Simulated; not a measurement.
# 1T-HfO2 on NbC(111): work function and capacitance

How does 1T-HfO2 on NbC(111) act as a gate dielectric or work-function layer?

Method: plane-wave DFT, PBEsol, built-in PAW.

**1. The starting structure**

The cell holds 7 atoms: 4 Nb and 3 C. Its edges and angles: a = 3.240 Å, b = 3.240 Å, c = 25.590 Å, α = 90.0°, β = 90.0°, γ = 120.0°. Vacuum lies along c.

**2. The bare metal**

The metal alone, strained to the film's lattice, gives the work function from which the change is counted. The dipole correction removes the false field that a one-sided slab makes across the periodic vacuum, so each face gets a flat vacuum level of its own.

Input file input.yaml:

```yaml
crystal:
  lattice:
    - [3.24, 0.0, 0.0]
    - [-1.62, 2.8059223083, 0.0]
    - [0.0, 0.0, 25.5904262049]
  atoms:
    - { symbol: Nb, position: [0.66666667, 0.33333333, 0.3516940253] }
    - { symbol: C, position: [0.0, 0.0, 0.4011293502] }
    - { symbol: Nb, position: [0.33333333, 0.66666667, 0.4505646751] }
    - { symbol: C, position: [0.66666667, 0.33333333, 0.5] }
    - { symbol: Nb, position: [0.0, 0.0, 0.5494353249] }
    - { symbol: C, position: [0.33333333, 0.66666667, 0.5988706498] }
    - { symbol: Nb, position: [0.66666667, 0.33333333, 0.6483059747] }
kpoints:
  mp_grid: { grid: [12, 12, 1] }
hamiltonian:
  xc: pbesol
scf:
  occupations: { method: fermi_dirac, width: 0.1 }
  convergence: { dr2_threshold: 1.0e-09 }
efield:
  axis: 3
  dipole_correction: true
  ramp_position: 0.97
  ramp_width: 0.06
relax:
  f_tol: 0.005
  max_steps: 90
  constraints: [{ sites: [0, 1, 2] }]
output:
  write_potential: true
  write_density: true
  volumetric_format: npy
```

Run with:

```console
$ dft run input.yaml --threads 4 --pin off --max-ram 8192MiB --backend cpu --events-out ev --progress --plain --runs-dir out
```

Numbers of over 12 decimals in the logs are rounded to 6 here.

Output:

```text
Engine: dft, x86_64-unknown-linux-gnu
Pseudopotentials: kind: paw
Pseudopotential: Nb, paw, valence charge 13, recommended cutoff 420 eV (normal), Nb.paw
Pseudopotential: C, paw, valence charge 4, recommended cutoff 420 eV (normal), C.paw
Functional definition: PBEsol
  exchange = pbesol_x
  correlation = pbesol_c
Crystal: 7 atoms, lattice volume = 232.647 Å³
Basis set: ecut = 420 eV, 4633 PW (Γ), exchange–correlation on 48×48×360 points (8 copies of the dense FFT grid, shifted against one another)
Bands: 39, of which v1, the nominal top of the filled ones, is band 32 counted from 1 (31 counted from 0)
Symmetry: 6 space group operations
k-points: 19 of 144 (time reversal used)
Non-local potential: Nb, projectors of the file, l = 0: 3, l = 1: 2, l = 2: 2, l = 3: 1
Non-local potential: C, projectors of the file, l = 0: 2, l = 1: 2, l = 2: 1
PAW form: soft (Blöchl's): semilocal exchange-correlation on the pseudo side does not see the compensation charge
PAW frozen core: Nb, regenerated for the run's functional, and the local potential with it (the file was generated under x = pbe(κ = 0.804, μ = 0.219515), c = pbe(β = 0.066725))
PAW frozen core: C, regenerated for the run's functional, and the local potential with it (the file was generated under x = pbe(κ = 0.804, μ = 0.219515), c = pbe(β = 0.066725))
PAW one-centre angular grid: Nb, 590 points (default); XC on 64 Gauss nodes
PAW one-centre angular grid: C, 110 points (default); XC on 64 Gauss nodes
Initial density: superposition of atomic densities (neutral atoms: chi_scale 0, normalization atom), corrected by the library's trained network
Initial wavefunctions: pseudopotential atomic-orbital guess
Functional: x = pbesol(κ = 0.804, μ = 0.123457), c = pbesol(β = 0.046)
SCF iter   1: F=—  HF=-18722.900230 eV  |F-HF|=—  |Δ(HF+E_count)|=         —  Δρ=5.33e-3  dr2=1.74e-1  ethr=1.77e-3  p=0.000 e·Å  D=2.09e-13 V/Å  ΔV_dip=-0.00 eV  dr2_dipole=3.56e-8  V_vac-E_F(+/−)=4.77/4.77 eV  ⟨swp⟩=7.1  Hψ=3439  notcnv=0
efield: sawtooth ramp at fractional position 0.9700 (set: `efield.ramp_position`, or a place that a band, a saddle search or an elastic batch's reference lends), width 0.0600; the density the first Hamiltonian is built on has a dipole p = 0.000 e·Å; the dipole correction subtracts the counter field D = 2.09e-13 V/Å, which shifts the + side's vacuum level by -0.00 eV against the − side's; the planar-averaged density in the ramp window peaks in size at 2.3e-5 e/Å³
preconditioner: auto → LDOS  [metal: Δε(μ)=0.044 eV  Ē_g=6.145 eV  σ=0.100 eV  W_gap=0.11  n_scr=16 (ndim 8)  ℏωp=13.8 eV  f_vac=0.539  D(μ)=3.61/eV (n_scr^D=12)  β→1.0]
SCF iter   2: F=—  HF=-18722.891734 eV  |F-HF|=—  |Δ(HF+E_count)|=   8.50e-3  Δρ=4.50e-3  dr2=2.28e-1  ethr=2.71e-4  p=0.000 e·Å  D=3.68e-5 V/Å  ΔV_dip=-0.00 eV  dr2_dipole=6.57e-7  V_vac-E_F(+/−)=4.60/4.60 eV  ⟨swp⟩=2.1  Hψ=1343  notcnv=0
SCF iter   3: F=—  HF=-18722.875072 eV  |F-HF|=—  |Δ(HF+E_count)|=   1.67e-2  Δρ=1.32e-3  dr2=1.26e-2  ethr=2.71e-4  p=0.000 e·Å  D=1.70e-5 V/Å  ΔV_dip=-0.00 eV  dr2_dipole=2.17e-11  V_vac-E_F(+/−)=4.62/4.62 eV  ⟨swp⟩=2.0  Hψ=1164  notcnv=0
SCF iter   4: F=—  HF=-18722.873937 eV  |F-HF|=—  |Δ(HF+E_count)|=   1.14e-3  Δρ=6.41e-4  dr2=1.90e-3  ethr=1.97e-5  p=0.000 e·Å  D=5.18e-6 V/Å  ΔV_dip=-0.00 eV  dr2_dipole=2.06e-8  V_vac-E_F(+/−)=4.58/4.58 eV  ⟨swp⟩=3.2  Hψ=1309  notcnv=0
SCF iter   5: F=—  HF=-18722.873610 eV  |F-HF|=—  |Δ(HF+E_count)|=   3.26e-4  Δρ=1.66e-4  dr2=1.71e-4  ethr=2.97e-6  p=0.000 e·Å  D=1.64e-6 V/Å  ΔV_dip=-0.00 eV  dr2_dipole=6.15e-9  V_vac-E_F(+/−)=4.55/4.55 eV  ⟨swp⟩=2.2  Hψ=1108  notcnv=0
SCF iter   6: F=—  HF=-18722.873619 eV  |F-HF|=—  |Δ(HF+E_count)|=   8.59e-6  Δρ=6.37e-5  dr2=1.66e-5  ethr=2.68e-7  p=0.000 e·Å  D=6.39e-8 V/Å  ΔV_dip=-0.00 eV  dr2_dipole=6.19e-11  V_vac-E_F(+/−)=4.54/4.54 eV  ⟨swp⟩=2.4  Hψ=1105  notcnv=0
SCF iter   7: F=—  HF=-18722.873630 eV  |F-HF|=—  |Δ(HF+E_count)|=   1.16e-5  Δρ=3.59e-5  dr2=7.75e-6  ethr=2.60e-8  p=-0.000 e·Å  D=-2.55e-7 V/Å  ΔV_dip=0.00 eV  dr2_dipole=3.88e-10  V_vac-E_F(+/−)=4.53/4.53 eV  ⟨swp⟩=2.5  Hψ=1270  notcnv=0
SCF iter   8: F=—  HF=-18722.873626 eV  |F-HF|=—  |Δ(HF+E_count)|=   4.65e-6  Δρ=1.50e-5  dr2=6.53e-7  ethr=1.21e-8  p=-0.000 e·Å  D=-1.94e-7 V/Å  ΔV_dip=0.00 eV  dr2_dipole=1.43e-10  V_vac-E_F(+/−)=4.53/4.53 eV  ⟨swp⟩=2.1  Hψ=1076  notcnv=0
SCF iter   9: F=—  HF=-18722.873453 eV  |F-HF|=—  |Δ(HF+E_count)|=   1.73e-4  Δρ=5.43e-6  dr2=8.27e-8  ethr=1.02e-9  p=-0.000 e·Å  D=-2.76e-8 V/Å  ΔV_dip=0.00 eV  dr2_dipole=3.32e-12  V_vac-E_F(+/−)=4.53/4.53 eV  ⟨swp⟩=2.9  Hψ=1260  notcnv=0
SCF iter  10: F=—  HF=-18722.873453 eV  |F-HF|=—  |Δ(HF+E_count)|=   1.58e-7  Δρ=1.84e-6  dr2=7.57e-9  ethr=1.29e-10  p=0.000 e·Å  D=1.15e-8 V/Å  ΔV_dip=-0.00 eV  dr2_dipole=6.69e-15  V_vac-E_F(+/−)=4.52/4.52 eV  ⟨swp⟩=2.9  Hψ=1383  notcnv=0
SCF iter  11: F=-18722.873453 eV  HF=-18722.873453 eV  |F-HF|=3.48e-9  |Δ(HF+E_count)|=   3.62e-8  Δρ=3.34e-7  dr2=2.66e-10  ethr=1.56e-12  p=0.000 e·Å  D=4.04e-9 V/Å  ΔV_dip=-0.00 eV  dr2_dipole=6.88e-13  V_vac-E_F(+/−)=4.52/4.52 eV  ⟨swp⟩=7.1  Hψ=5518  notcnv=0
SCF 1 converged in 11 iterations: F = -18722.873453 eV  dr2 = 2.66e-10
  greatest PAW one-centre occupation: 0.998 electrons in one spin orbital (limit 2), on the Nb atom at site 2 (counted from 0), in its partial waves of l = 0
relax step   1: F+E_penalty+E_count = -18722.87345306 eV  Δ(F+E_penalty+E_count) = +0.000e0 eV  max|allowed force component| = 2.351e0 eV/Å  Δτ_max = 0.0000 Å  (11 SCF iters, accepted)
Initial density: handed on by an earlier stage of this run
Initial wavefunctions: those handed on with the density
iter 1 solved again at ethr=2.90e-3 eV; its pass at ethr=3.10e-3 eV (dr2=1.85e0 eV) is discarded
SCF iter   1: F=—  HF=-18723.154852 eV  |F-HF|=—  |Δ(HF+E_count)|=         —  Δρ=1.27e-2  dr2=1.95e0  ethr=2.90e-3  p=0.000 e·Å  D=6.69e-9 V/Å  ΔV_dip=-0.00 eV  dr2_dipole=2.12e-1  V_vac-E_F(+/−)=4.65/4.65 eV  ⟨swp⟩=1.1  Hψ=2924  notcnv=0
efield: sawtooth ramp at fractional position 0.9700 (set: `efield.ramp_position`, or a place that a band, a saddle search or an elastic batch's reference lends), width 0.0600; the density the first Hamiltonian is built on has a dipole p = 0.000 e·Å; the dipole correction subtracts the counter field D = 6.69e-9 V/Å, which shifts the + side's vacuum level by -0.00 eV against the − side's; the planar-averaged density in the ramp window peaks in size at 1.1e-7 e/Å³
[...]
SCF iter  10: F=—  HF=-18723.111725 eV  |F-HF|=—  |Δ(HF+E_count)|=   4.61e-9  Δρ=6.54e-7  dr2=3.84e-9  ethr=2.97e-11  p=0.005 e·Å  D=4.14e-3 V/Å  ΔV_dip=-0.11 eV  dr2_dipole=3.73e-11  V_vac-E_F(+/−)=4.43/4.53 eV  ⟨swp⟩=2.5  Hψ=1211  notcnv=0
SCF iter  11: F=—  HF=-18723.111725 eV  |F-HF|=—  |Δ(HF+E_count)|=  2.07e-10  Δρ=3.47e-7  dr2=1.59e-9  ethr=1.56e-12  p=0.005 e·Å  D=4.14e-3 V/Å  ΔV_dip=-0.11 eV  dr2_dipole=2.88e-10  V_vac-E_F(+/−)=4.43/4.53 eV  ⟨swp⟩=9.1  Hψ=4768  notcnv=0
SCF iter  12: F=-18723.111725 eV  HF=-18723.111725 eV  |F-HF|=1.42e-10  |Δ(HF+E_count)|=  6.98e-10  Δρ=1.72e-7  dr2=1.56e-10  ethr=1.56e-12  p=0.005 e·Å  D=4.14e-3 V/Å  ΔV_dip=-0.11 eV  dr2_dipole=1.30e-11  V_vac-E_F(+/−)=4.43/4.53 eV  ⟨swp⟩=8.4  Hψ=4214  notcnv=0
SCF 3 converged in 12 iterations: F = -18723.111725 eV  dr2 = 1.56e-10
relax step   3: F+E_penalty+E_count = -18723.11172474 eV  Δ(F+E_penalty+E_count) = -9.496e-2 eV  max|allowed force component| = 3.739e-1 eV/Å  Δτ_max = 0.0592 Å  (12 SCF iters, accepted)
[...]
relax step   4: F+E_penalty+E_count = -18723.11898598 eV  Δ(F+E_penalty+E_count) = -7.261e-3 eV  max|allowed force component| = 5.204e-2 eV/Å  Δτ_max = 0.0306 Å  (10 SCF iters, accepted)
[...]
relax step   5: F+E_penalty+E_count = -18723.11911295 eV  Δ(F+E_penalty+E_count) = -1.270e-4 eV  max|allowed force component| = 1.278e-2 eV/Å  Δτ_max = 0.0071 Å  (8 SCF iters, accepted)
SCF iter   1: F=—  HF=-18723.119338 eV  |F-HF|=—  |Δ(HF+E_count)|=         —  Δρ=2.06e-4  dr2=7.12e-4  ethr=9.55e-6  p=0.006 e·Å  D=4.99e-3 V/Å  ΔV_dip=-0.13 eV  dr2_dipole=2.46e-4  V_vac-E_F(+/−)=4.42/4.55 eV  ⟨swp⟩=1.5  Hψ=1075  notcnv=0
efield: sawtooth ramp at fractional position 0.9700 (set: `efield.ramp_position`, or a place that a band, a saddle search or an elastic batch's reference lends), width 0.0600; the density the first Hamiltonian is built on has a dipole p = 0.006 e·Å; the dipole correction subtracts the counter field D = 4.99e-3 V/Å, which shifts the + side's vacuum level by -0.13 eV against the − side's; the planar-averaged density in the ramp window peaks in size at 9.8e-7 e/Å³
preconditioner: auto → LDOS  [metal: Δε(μ)=0.001 eV  Ē_g=6.195 eV  σ=0.100 eV  W_gap=0.00  n_scr=16 (ndim 8)  ℏωp=13.8 eV  f_vac=0.546  D(μ)=3.97/eV (n_scr^D=14)  β→1.0]
SCF iter   2: F=—  HF=-18723.119322 eV  |F-HF|=—  |Δ(HF+E_count)|=   1.59e-5  Δρ=1.13e-4  dr2=7.71e-5  ethr=1.11e-6  p=0.006 e·Å  D=4.94e-3 V/Å  ΔV_dip=-0.13 eV  dr2_dipole=6.70e-8  V_vac-E_F(+/−)=4.42/4.55 eV  ⟨swp⟩=2.1  Hψ=962  notcnv=0
SCF iter   3: F=—  HF=-18723.119308 eV  |F-HF|=—  |Δ(HF+E_count)|=   1.37e-5  Δρ=6.04e-5  dr2=1.50e-5  ethr=1.20e-7  p=0.006 e·Å  D=4.94e-3 V/Å  ΔV_dip=-0.13 eV  dr2_dipole=6.86e-9  V_vac-E_F(+/−)=4.42/4.55 eV  ⟨swp⟩=3.6  Hψ=1589  notcnv=0
SCF iter   4: F=—  HF=-18723.119307 eV  |F-HF|=—  |Δ(HF+E_count)|=   1.78e-6  Δρ=7.11e-6  dr2=3.44e-7  ethr=2.34e-8  p=0.006 e·Å  D=4.94e-3 V/Å  ΔV_dip=-0.13 eV  dr2_dipole=3.73e-8  V_vac-E_F(+/−)=4.42/4.55 eV  ⟨swp⟩=2.1  Hψ=1043  notcnv=0
SCF iter   5: F=—  HF=-18723.119134 eV  |F-HF|=—  |Δ(HF+E_count)|=   1.72e-4  Δρ=2.81e-6  dr2=2.83e-8  ethr=5.37e-10  p=0.006 e·Å  D=4.95e-3 V/Å  ΔV_dip=-0.13 eV  dr2_dipole=1.20e-10  V_vac-E_F(+/−)=4.42/4.55 eV  ⟨swp⟩=2.1  Hψ=1281  notcnv=0
SCF iter   6: F=—  HF=-18723.119134 eV  |F-HF|=—  |Δ(HF+E_count)|=   2.87e-8  Δρ=1.26e-6  dr2=6.08e-9  ethr=4.42e-11  p=0.006 e·Å  D=4.95e-3 V/Å  ΔV_dip=-0.13 eV  dr2_dipole=8.95e-11  V_vac-E_F(+/−)=4.42/4.55 eV  ⟨swp⟩=2.6  Hψ=1413  notcnv=0
SCF iter   7: F=-18723.119134 eV  HF=-18723.119134 eV  |F-HF|=8.80e-10  |Δ(HF+E_count)|=   6.97e-9  Δρ=4.57e-7  dr2=9.06e-10  ethr=1.56e-12  p=0.006 e·Å  D=4.96e-3 V/Å  ΔV_dip=-0.13 eV  dr2_dipole=7.06e-11  V_vac-E_F(+/−)=4.42/4.55 eV  ⟨swp⟩=7.4  Hψ=5304  notcnv=0
SCF 6 converged in 7 iterations: F = -18723.119134 eV  dr2 = 9.06e-10
relax step   6: F+E_penalty+E_count = -18723.11913433 eV  Δ(F+E_penalty+E_count) = -2.139e-5 eV  max|allowed force component| = 1.431e-3 eV/Å  Δτ_max = 0.0026 Å  (7 SCF iters, accepted)
NSCF: frozen V_eff on 19 k-points
the band table was solved once a step of the walk had ended and its energy, with any forces and stress, was formed, with the checks that follow a solve (3250 applications of the Hamiltonian). They found nothing against the state; the energy, forces and stress were not computed again (output.eigenvalues in the input reference)
WARN: The output density's exchange-correlation potential varies sharply where the density is thin. Do not read a vacuum level from v_tot or v_xc, or from such a field of the output density. On a cell that repeats whose density bears no net charge and no dipole along the vacuum's axis use v_es (v_loc + v_h of the components); under efield.dipole_correction with no amplitude use v_es + v_field, which holds any externa [...]
SCF converged after 7 iterations
Free energy (F): -18723.119134 eV
Harris-Foulkes:  -18723.119134 eV  (|F-HF|=8.80e-10)
Internal energy: -18722.986398 eV  (E = F + TS)
E sigma→0 (E₀):  -18723.052766 eV
Entropy (-TS):   -0.132736 eV (-18.962 meV/atom)
Fermi energy:    3.990604 eV
Dipole field:    D = 0.004968 V/Å  (p = 0.006387 e·Å, saw-weighted, corrected)
Work function:   Φ+ = 4.4180 eV   Φ− = 4.5452 eV
Levels:          The Fermi level and band energies are counted from a zero that moves with the ramp; work functions are not
--- Per-component energies (eV) ---
  E_band       = -1087.591537
  E_kinetic    = 1829.653387
  E_local      = -72812.521997  (includes V_loc(G=0)·N_el)
  E_nonlocal   = 559.387935
  E_hartree    = 35404.300580
  E_xc         = -837.408179
  E_vxc        = -1023.250863  (∫ρ·V_xc dr)
  E_paw        = -12352.723845  (= ΣΔE_a)
  E_vpaw       = -449.461629  (= ΣTr[D̂ρ^β])
  E_aug_tail   = 0.000045  (compensation charges beyond the density's cutoff)
  E_efield     = 0.000016  (sawtooth field / dipole correction)
  E_vefield    = 0.005156  (∫n·V_field dr)
  E_ewald      = 29485.507524
  E_core_change = 0.818137  (= ΣΔE_core)
  E_smearing   = -0.132736  (= −TS)
  E_closure    = 0.000000  (closes the sum)
  Σ components = -18723.119134   (vs F -18723.119134, Δ=0.00e0)
--- Forces (eV/Å), atoms counted from 1 ---
  atom   1  Nb     0.00000000     0.00000000     2.15694062
  atom   2  C     -0.00000000    -0.00000000    -1.42226519
  atom   3  Nb    -0.00000000    -0.00000000    -0.73301608
  atom   4  C      0.00000000     0.00000000     0.00017533
  atom   5  Nb     0.00000000     0.00000000    -0.00143092
  atom   6  C      0.00000000     0.00000000    -0.00051671
  atom   7  Nb     0.00000000    -0.00000000     0.00014627
  max |Σ_I F_I| component: 3.33e-5 eV/Å
--- Band table (eV; the first three rows and the last of 19) ---
  k-point 0: bands = [... 28 lower, 3.0136, 3.0136, 3.2142, 3.5024, 3.6106, 4.0813, 4.0813, 4.7466, ... 3 higher]
  k-point 1: bands = [... 28 lower, 2.7779, 3.1986, 3.1997, 3.5291, 3.6964, 4.0853, 4.1085, 4.5361, ... 3 higher]
  k-point 2: bands = [... 28 lower, 2.2150, 3.1420, 3.3070, 3.6724, 3.7776, 4.2042, 4.3510, 4.6390, ... 3 higher]
  k-point 18: bands = [... 28 lower, 3.1082, 3.3387, 3.6365, 3.6446, 4.6978, 5.3957, 5.5113, 5.5327, ... 3 higher]
--- Relaxed structure (6 steps of the walk, 6 accepted, 0 SCFs on fresh bases) ---
  F+E_penalty+E_count = -18723.11913433 eV   max|allowed force component| = 1.431e-3 eV/Å
  atoms:
    - { symbol: Nb, position: [0.666667, 0.333333, 0.3516940253] }
    - { symbol: C, position: [5.2112509285377527e-17, 5.286776313154904e-17, 0.401129] }
    - { symbol: Nb, position: [0.333333, 0.666667, 0.450565] }
    - { symbol: C, position: [0.666667, 0.333333, 0.500396] }
    - { symbol: Nb, position: [5.3745363568113143e-17, 5.286776313154904e-17, 0.550553] }
    - { symbol: C, position: [0.333333, 0.666667, 0.601715] }
    - { symbol: Nb, position: [0.666667, 0.333333, 0.643091] }
```

The job ended after 77 s (4 threads of AMD EPYC (Zen 3), shared host; peak memory 0.64 GiB).

Relaxation path:

```csv
step,energy less that of the first step (eV),largest force component (eV/Å)
1,0.0000,2.3513
2,-0.1433,1.7157
3,-0.2383,0.3739
4,-0.2455,0.0520
5,-0.2457,0.0128
6,-0.2457,0.0014
```

The run keeps the 6 symmetry operations that it works with, so distortions that break them were not tested.

The atoms that moved most (Å):

```csv
atom,dx,dy,dz,length
Nb7,0.000,0.000,-0.133,0.133
C6,0.000,0.000,0.073,0.073
Nb5,0.000,0.000,0.029,0.029
C4,0.000,0.000,0.010,0.010
```

This step gave:

```
energy at zero smearing        : -18723.0528 eV
work function, upper face      : 4.418 eV
work function, lower face      : 4.545 eV
dipole along the normal        : 0.006387 e·Å
step between the vacuum levels : -0.1271 eV
```

Running mean over 2.53 and then 5.419 Å of the planar mean; the ramp of the sawtooth is left out. Electron's electrostatic potential energy less the Fermi level against z:

```csv
z (Å),electron's electrostatic potential energy less the Fermi level (eV)
3,4.53
4,4.47
5,3.88
6,1.96
7,-0.810
8,-3.81
9,-6.82
10,-9.60
11,-11.3
12,-11.8
13,-12.1
14,-12.0
15,-11.0
16,-8.60
17,-5.68
18,-2.54
19,0.557
20,3.03
21,4.20
22,4.40
```

The relaxation took 6 steps and lowered the energy by 0.25 eV; the largest force on the free atoms ends at 0.0014 eV/Å.

The work function of the upper face is 4.42 eV.

(Continued in part 2 of 6.)

[Logs are printed without paths, hosts, clocks, repeated set-up lines and the standing remarks that a program may print on its own settings, such as how far it seeks lower states.]

[Hosts, paths, dates, database ids (printed as entryN), source tags and the programs' standing remarks are cut or masked in the printed files.]

[Maps of the electrostatic potential energy from the program leave out the sawtooth potential of an applied field or a dipole correction, so their vacuum need not be flat; planar profiles and work functions include it.]
